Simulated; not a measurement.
# How Rh (Rhodium, Fm-3m) expands on warming, part 3 of 4

Aim: the lattice, expansion, heat capacity and bulk modulus of Rhodium as it warms.

DFT PBEsol, scalar-relativistic, plane waves, PAW.

So far, isothermal bulk modulus at 298 K (GPa): step 5 (the quasi-harmonic study, cutoff 487.2 eV, k-mesh 21×21×21) 282. Also principal linear expansion coefficients at 298 K (× 1e-6/K): step 5 8.54.

The database entry behind the starting cell differs from later determinations by our own check (an axis about 0.2 % short against later determinations), so it need not match the best structure at ambient conditions.

## 6. The quasi-harmonic study, k-mesh 12×12×12, q-mesh 4×4×4

Thermal expansion follows from how the free energy of the vibrations (and of the electrons in a metal) changes with strain, so the program makes strained cells, their phonons and a fit in one run.

The input, input.yaml:

```yaml
crystal:
  lattice:
    - [0.0, 1.8897979412, 1.8897979412]
    - [1.8897979412, 0.0, 1.8897979412]
    - [1.8897979412, 1.8897979412, 0.0]
  atoms:
    - { symbol: Rh, position: [0.0, 0.0, 0.0] }
kpoints:
  mp_grid: { grid: [12, 12, 12] }
hamiltonian:
  xc: pbesol
scf:
  occupations: { method: methfessel_paxton, width: 0.2 }
  lower_state_search: "off"
output:
  eigenvalues: true
phonons:
  method: dfpt
  qmesh: [4, 4, 4]
  temperatures: { t_max: 1200.0, t_step: 50 }
  thermal_expansion: {}
```

Launch:

```sh
dft run input.yaml --threads 8 --pin off --max-ram 16384MiB --backend cpu --events-out ev --progress --plain --runs-dir out
```

Numbers of over 12 decimals in the logs are rounded to 6 here.

Log:

```text
[...]
Crystal: 1 atoms, lattice volume = 13.498 Å³
Basis set: ecut = 487.2 eV, 331 PW (Γ), exchange–correlation on 40×40×40 points (8 copies of the dense FFT grid, shifted against one another)
Bands: 13, of which v1, the nominal top of the filled ones, is band 9 counted from 1 (8 counted from 0)
Symmetry: 48 space group operations
[...]
k-points: 72 of 1728
[...]
SCF iter   1: F=—  HF=-6338.754728 eV  |F-HF|=—  |Δ(HF+E_count)|=         —  Δρ=1.10e-2  dr2=1.36e-2  ethr=1.77e-3  ⟨swp⟩=4.8  Hψ=5044  notcnv=0
[...]
SCF iter   7: F=-6338.750634 eV  HF=-6338.750634 eV  |F-HF|=9.09e-13  |Δ(HF+E_count)|=  2.36e-11  S|Δr|=    0.00e0  Δρ=2.76e-7  dr2=2.93e-12  ethr=1.00e-12  ⟨swp⟩=4.2  Hψ=4326  notcnv=0
SCF 1 converged in 7 iterations: F = -6338.750634 eV  dr2 = 2.93e-12
[...]
relax step   1: F+E_penalty+E_count = -6338.75063424 eV  Δ(F+E_penalty+E_count) = +0.000e0 eV  max|allowed force component| = 0.000e0 eV/Å  Δτ_max = 0.0000 Å  (7 SCF iters, accepted)
SCF converged after 7 iterations
[...]
Free energy (F): -6338.750634 eV
[...]
Internal energy: -6338.754369 eV  (E = F + TS)
E sigma→0 (E₀):  -6338.751568 eV
Entropy (-TS):   0.003735 eV (3.735 meV/atom)
Fermi energy:    22.792421 eV
[...]
--- Stress (GPa, compression-positive) ---
       -0.235205       0.000000      -0.000000
        0.000000      -0.235205      -0.000000
        0.000000      -0.000000      -0.235205
  P = ⅓ Tr σ = -0.2352 GPa (-2.352 kbar)
--- Band table (eV; the first three rows and the last of 72) ---
  k-point 0: bands = [... 5 lower, 19.5736, 19.5736, 19.5736, 21.7448, 21.7448, 38.4878, 43.9070, 43.9070]
  k-point 1: bands = [... 5 lower, 19.4509, 19.6830, 19.6830, 21.6856, 21.6856, 38.8927, 42.6021, 44.3214]
  k-point 2: bands = [... 5 lower, 19.2322, 19.9048, 19.9048, 21.6346, 21.6346, 39.7812, 40.3156, 45.4804]
  k-point 71: bands = [... 5 lower, 18.8277, 18.8277, 21.5148, 23.7893, 32.4642, 32.4642, 34.0862, 35.5600]
── thermal expansion: 3 new cells, 3 in all ──
thermal expansion: relaxation of cell 2
thermal expansion: relaxation of cell 3
── thermal expansion: 2 new cells, 5 in all ──
thermal expansion: relaxation of cell 4
thermal expansion: electrons of cell 4
thermal expansion: phonons of cell 4
thermal expansion: relaxation of cell 5
thermal expansion: electrons of cell 1
thermal expansion: electrons of cell 2
thermal expansion: electrons of cell 3
thermal expansion: electrons of cell 5
thermal expansion: phonons of cell 5
── thermal expansion: 5 new cells, 10 in all ──
thermal expansion: relaxation of cell 6
thermal expansion: relaxation of cell 7
thermal expansion: relaxation of cell 8
thermal expansion: relaxation of cell 9
thermal expansion: relaxation of cell 10
thermal expansion: electrons of cell 6
thermal expansion: electrons of cell 7
thermal expansion: electrons of cell 8
thermal expansion: electrons of cell 9
thermal expansion: electrons of cell 10
thermal expansion: phonons of cell 6
thermal expansion: phonons of cell 7
--- Relaxed structure (1 steps of the walk, 1 accepted, 0 SCFs on fresh bases) ---
  F+E_penalty+E_count = -6338.75063424 eV   max|allowed force component| = 0.000e0 eV/Å
  atoms:
    - { symbol: Rh, position: [0.0, 0.0, 0.0] }
--- Thermal expansion: 10 cells in 3 rounds, 0 GPa ---
  no lower state was looked for at cell 4: scf.lower_state_search: off
  without vibrations: a 2.67191, b 2.67191, c 2.67191 Å, V 13.4880 Å³, B 297.35 GPa
  at 0 K: a 2.67474, b 2.67474, c 2.67474 Å, V 13.5310 Å³, B 294.04 GPa
  zero-point expansion: a +0.106, b +0.106, c +0.106, V +0.318 %
[...]
0.00    2.67474    2.67474    2.67474    13.5310 |    0.00    0.00    0.00    0.00 |   15.35 |     0.000     0.000 |   294.04   294.04
   150.00    2.67595    2.67595    2.67595    13.5493 |    6.28    6.28    6.28   18.83 |   21.79 |    19.945    19.819 |   290.77   292.62
   298.15    2.67883    2.67883    2.67883    13.5932 |    7.90    7.90    7.90   23.70 |       - |    24.640    24.250 |   284.67   289.25
   400.00    2.68106    2.68106    2.68106    13.6271 |    8.36    8.36    8.36   25.08 |   24.46 |    25.842    25.263 |   280.23   286.66
   550.00    2.68453    2.68453    2.68453    13.6801 |    8.87    8.87    8.87   26.62 |   25.37 |    27.056    26.178 |   273.45   282.62
   700.00    2.68820    2.68820    2.68820    13.7362 |    9.34    9.34    9.34   28.03 |   26.19 |    28.106    26.894 |   266.38   278.38
   850.00    2.69206    2.69206    2.69206    13.7956 |    9.83    9.83    9.83   29.50 |   26.99 |    29.149    27.557 |   258.99   273.95
  1000.00    2.69614    2.69614    2.69614    13.8584 |   10.36   10.36   10.36   31.07 |   27.80 |    30.225    28.201 |   251.28   269.31
  1150.00    2.70045    2.70045    2.70045    13.9249 |   10.92   10.92   10.92   32.76 |   28.65 |    31.344    28.826 |   243.23   264.48
  1200.00    2.70194    2.70194    2.70194    13.9479 |   11.12   11.12   11.12   33.36 |   28.94 |    31.727    29.030 |   240.48   262.82
[...]
vibrations' free energy: its fit passes through its cells
[...]
free energies summed between the sampled wave vectors
[...]
```

Elapsed: 2.6 min, on 8 threads of Arm Neoverse V1, shared host; peak memory 1.2 GiB; 17 min of CPU time.

This step gave:

```yaml
pressure: -0.2352 GPa
volume_expansion_coefficient_at_298_k: 23.70 1e-6/K
c_p_at_298_k: 24.64 J/mol-atom/K
entropy_at_298_k: 31.02 J/mol-atom/K
isothermal_bulk_modulus_at_298_k: 284.7 GPa
grueneisen_parameter_at_298_k: 2.277
volume_at_298_k: 13.59 Å³/atom
principal_linear_expansion_coefficients_at_298_k: 7.899, 7.899, 7.899 1e-6/K
```

Strained cells of the study; zero-point energy where phonons were solved; the pressures are stresses at a fixed cutoff and can carry an offset from the finite basis. Expansion cells, by row:

```csv
cell,|a| (Å),|b| (Å),|c| (Å),V (Å³/atom),E - E_lowest (meV/atom),"pressure, compression positive (GPa)",gap (eV),zero-point energy (meV/atom)
1,2.673,2.673,2.673,13.5,0.009,-0.284,-,-
2,2.694,2.694,2.694,13.82,7.449,-6.945,-,-
3,2.651,2.651,2.651,13.18,6.853,7.241,-,-
4,2.672,2.672,2.672,13.49,0,-0.136,-,34.05
5,2.685,2.685,2.685,13.69,2.874,-4.413,-,32.87
6,2.699,2.699,2.699,13.9,10.85,-8.285,-,31.72
7,2.712,2.712,2.712,14.1,23.88,-11.9,-,30.57
8,2.646,2.646,2.646,13.09,11.35,9.453,-,-
9,2.659,2.659,2.659,13.29,2.739,4.48,-,-
10,2.732,2.732,2.732,14.42,52.28,-16.8,-,-
```

Quasi-harmonic; a, b, c are the run's own cell vectors. Expansion, by row:

```
T (K)  a (Å)  b (Å)  c (Å)  alpha (deg)  beta (deg)  gamma (deg)  cell volume (Å³/cell)  alpha_a (1e-6/K)  alpha_b (1e-6/K)  alpha_c (1e-6/K)  alpha_V (1e-6/K)  C_P (J/mol-atom/K)  C_V (J/mol-atom/K)  S (J/mol-atom/K)  B_T (GPa)  B_S (GPa)  Grueneisen  extrapolation  fit error (1e-6/K)
    0  2.675  2.675  2.675           60          60           60                  13.53                 0                 0                 0                 0                   0                   0                 0        294        294           -              0                   0
   50  2.675  2.675  2.675           60          60           60                  13.53              1.39              1.39              1.39              4.18               4.753               4.751             1.659      293.9        294       2.107              0                   0
  100  2.675  2.675  2.675           60          60           60                  13.54              4.62              4.62              4.62             13.86               14.91               14.87             8.355      292.6      293.5       2.223              0                   0
  150  2.676  2.676  2.676           60          60           60                  13.55              6.28              6.28              6.28             18.83               19.95               19.82             15.48      290.8      292.6       2.254              0                   0
  200  2.677  2.677  2.677           60          60           60                  13.56               7.1               7.1               7.1              21.3               22.39               22.18              21.6      288.8      291.6       2.266              0                   0
  250  2.678  2.678  2.678           60          60           60                  13.58              7.58              7.58              7.58             22.75               23.77               23.47             26.75      286.7      290.4       2.273              0                   0
298.1  2.679  2.679  2.679           60          60           60                  13.59               7.9               7.9               7.9              23.7               24.64               24.25             31.02      284.7      289.2       2.277              0                   0
  300  2.679  2.679  2.679           60          60           60                  13.59              7.91              7.91              7.91             23.73               24.67               24.27             31.17      284.6      289.2       2.277              0                   0
  350   2.68   2.68   2.68           60          60           60                  13.61              8.16              8.16              8.16             24.47               25.32               24.84             35.02      282.4      287.9       2.281              0                   0
  400  2.681  2.681  2.681           60          60           60                  13.63              8.36              8.36              8.36             25.08               25.84               25.26             38.44      280.2      286.7       2.283              0                   0
  450  2.682  2.682  2.682           60          60           60                  13.64              8.54              8.54              8.54             25.63               26.29               25.61             41.51        278      285.3       2.286              0                0.01
  500  2.683  2.683  2.683           60          60           60                  13.66              8.71              8.71              8.71             26.13               26.68               25.91              44.3      275.8        284       2.288              0                0.01
  550  2.685  2.685  2.685           60          60           60                  13.68              8.87              8.87              8.87             26.62               27.06               26.18             46.86      273.4      282.6       2.291              0                0.01
  600  2.686  2.686  2.686           60          60           60                   13.7              9.03              9.03              9.03             27.09               27.41               26.43             49.23      271.1      281.2       2.293              0                0.01
  650  2.687  2.687  2.687           60          60           60                  13.72              9.19              9.19              9.19             27.56               27.76               26.66             51.44      268.8      279.8       2.295              0                0.01
  700  2.688  2.688  2.688           60          60           60                  13.74              9.34              9.34              9.34             28.03               28.11               26.89             53.51      266.4      278.4       2.297              0                0.01
  750  2.689  2.689  2.689           60          60           60                  13.76               9.5               9.5               9.5             28.51               28.45               27.12             55.46      263.9      276.9       2.299              0                0.01
  800  2.691  2.691  2.691           60          60           60                  13.78              9.67              9.67              9.67                29                28.8               27.34             57.31      261.5      275.4       2.301              0                0.01
  850  2.692  2.692  2.692           60          60           60                   13.8              9.83              9.83              9.83              29.5               29.15               27.56             59.06        259      273.9       2.303              0                0.01
  900  2.693  2.693  2.693           60          60           60                  13.82                10                10                10             30.01                29.5               27.77             60.74      256.5      272.4       2.305              0                0.01
  950  2.695  2.695  2.695           60          60           60                  13.84             10.18             10.18             10.18             30.53               29.86               27.99             62.34      253.9      270.9       2.308              0                0.01
 1000  2.696  2.696  2.696           60          60           60                  13.86             10.36             10.36             10.36             31.07               30.23                28.2             63.89      251.3      269.3        2.31              0                0.01
 1050  2.698  2.698  2.698           60          60           60                  13.88             10.54             10.54             10.54             31.62               30.59               28.41             65.37      248.6      267.7       2.313              0                0.01
 1100  2.699  2.699  2.699           60          60           60                   13.9             10.73             10.73             10.73             32.18               30.97               28.62              66.8      245.9      266.1       2.315              0                0.01
 1150    2.7    2.7    2.7           60          60           60                  13.92             10.92             10.92             10.92             32.76               31.34               28.83             68.19      243.2      264.5       2.318              0                0.01
 1200  2.702  2.702  2.702           60          60           60                  13.95             11.12             11.12             11.12             33.36               31.73               29.03             69.53      240.5      262.8       2.321              0                0.01
```

Expansion coefficient against temperature; values in 1e-6/K:

```csv
temperature (K),volume,principal 1
0,0,0
50,4.18,1.39
100,13.9,4.62
200,21.3,7.1
250,22.8,7.58
298,23.7,7.9
300,23.7,7.91
350,24.5,8.16
450,25.6,8.54
500,26.1,8.71
550,26.6,8.87
600,27.1,9.03
650,27.6,9.19
700,28.0,9.34
800,29,9.67
850,29.5,9.83
900,30.0,10
950,30.5,10.2
1000,31.1,10.4
1100,32.2,10.7
1150,32.8,10.9
1200,33.4,11.1
```

Changing the q-mesh (3×3×3 → 4×4×4) and the k-mesh (21×21×21 → 12×12×12) takes the volume expansion at 298 K from 25.6 to 23.7 × 10⁻⁶/K and B_T from 282 to 285 GPa.

## 7. Relaxing at another setting

The functional, the potentials or the cutoff change, so the crystal is relaxed again at the new setting.

input.yaml, the sections that differ from step 6:

```yaml
kpoints:
  mp_grid: { grid: [20, 20, 20] }
output:
  forces: true
  stress: true
  eigenvalues: true
basis:
  ecutwfc: 320.0
relax:
  adjacent_minimum: "off"
  f_tol: 0.001
  max_steps: 60
  cell: { stress_tol: 0.01 }
# crystal, hamiltonian, scf: as in step 6
# phonons: removed
```

Log:

```text
Warning: basis.ecutwfc = 320 eV is below the records' recommended 420 eV, and the density's cutoff is lower with it unless basis.ecutrho_ratio is high enough to keep the records' density cutoff: compare with a run at a higher cutoff
[...]
Crystal: 1 atoms, lattice volume = 13.498 Å³
[...]
k-point 2: bands = [... 5 lower, 19.4188, 19.7408, 19.7408, 21.6832, 21.6832, 39.0722, 42.1931, 44.5320]
  k-point 255: bands = [... 5 lower, 18.8457, 18.8457, 21.5370, 23.8133, 32.5124, 32.5124, 34.1066, 35.6004]
--- Relaxed structure (4 steps of the walk, 3 accepted, 2 SCFs on fresh bases) ---
[...]
cell:  # Å, volume = 13.4950 Å³
    - [0, 1.889649, 1.889649]
    - [1.889649, 0, 1.889649]
    - [1.889649, 1.889649, 0]
  atoms:
    - { symbol: Rh, position: [0.0, 0.0, 0.0] }
[key lines of the parts left out:]
SCF converged after 5 iterations
Free energy (F): -6338.685506 eV
Fermi energy:    22.781970 eV
P = ⅓ Tr σ = 0.0056 GPa (0.056 kbar)
```

The job ended after 2.5 s (8 threads; peak memory 0.32 GiB).

The steps of the relaxation:

```
step  energy less that of the first step (eV)  largest force component (eV/Å)  pressure (GPa)  volume (Å³)
   1                                   0.0000                          0.0000           -0.07        13.50
   2                                  -0.0003                          0.0000            0.09        13.49
   3                                  -0.0001                          0.0000            0.00        13.50
  4*                                  -0.0001                          0.0000           -0.01        13.50
   5                                  -0.0002                          0.0000            0.00        13.50
  6*                                   0.0003                          0.0000            0.01        13.50
```

Relaxation steps marked * repeat the geometry before them on a plane-wave basis chosen anew for their cell, so energy and pressure can jump there. Relaxation step 2 was tried and not accepted.

```csv
"conventional cell, symmetrised",before,after,change
a (Å),3.780,3.779,-0.0 %
b (Å),3.780,3.779,-0.0 %
c (Å),3.780,3.779,-0.0 %
volume (Å³/atom),13.50,13.50,-0.0 %
```

The relaxed structure:

```xyz
1
Lattice="0.0000 1.8896 1.8896 1.8896 0.0000 1.8896 1.8896 1.8896 0.0000" Properties=species:S:1:pos:R:3 pbc="T T T"
Rh    0.0000    0.0000    0.0000
```

This step gave:

```
pressure : 0.005578 GPa
```

The residual pressure is 0.0056 GPa, small enough for phonons.

(Part 3 of 4 ends here.)

[Logs are printed without paths, hosts, clocks, repeated set-up lines and the standing remarks that a program may print on its own settings, such as how far it seeks lower states.]

[Hosts, paths, dates, database ids (printed as entryN), source tags and the programs' standing remarks are cut or masked in the printed files.]

[A step with changed settings may run another functional than the one named; its input shows which.]
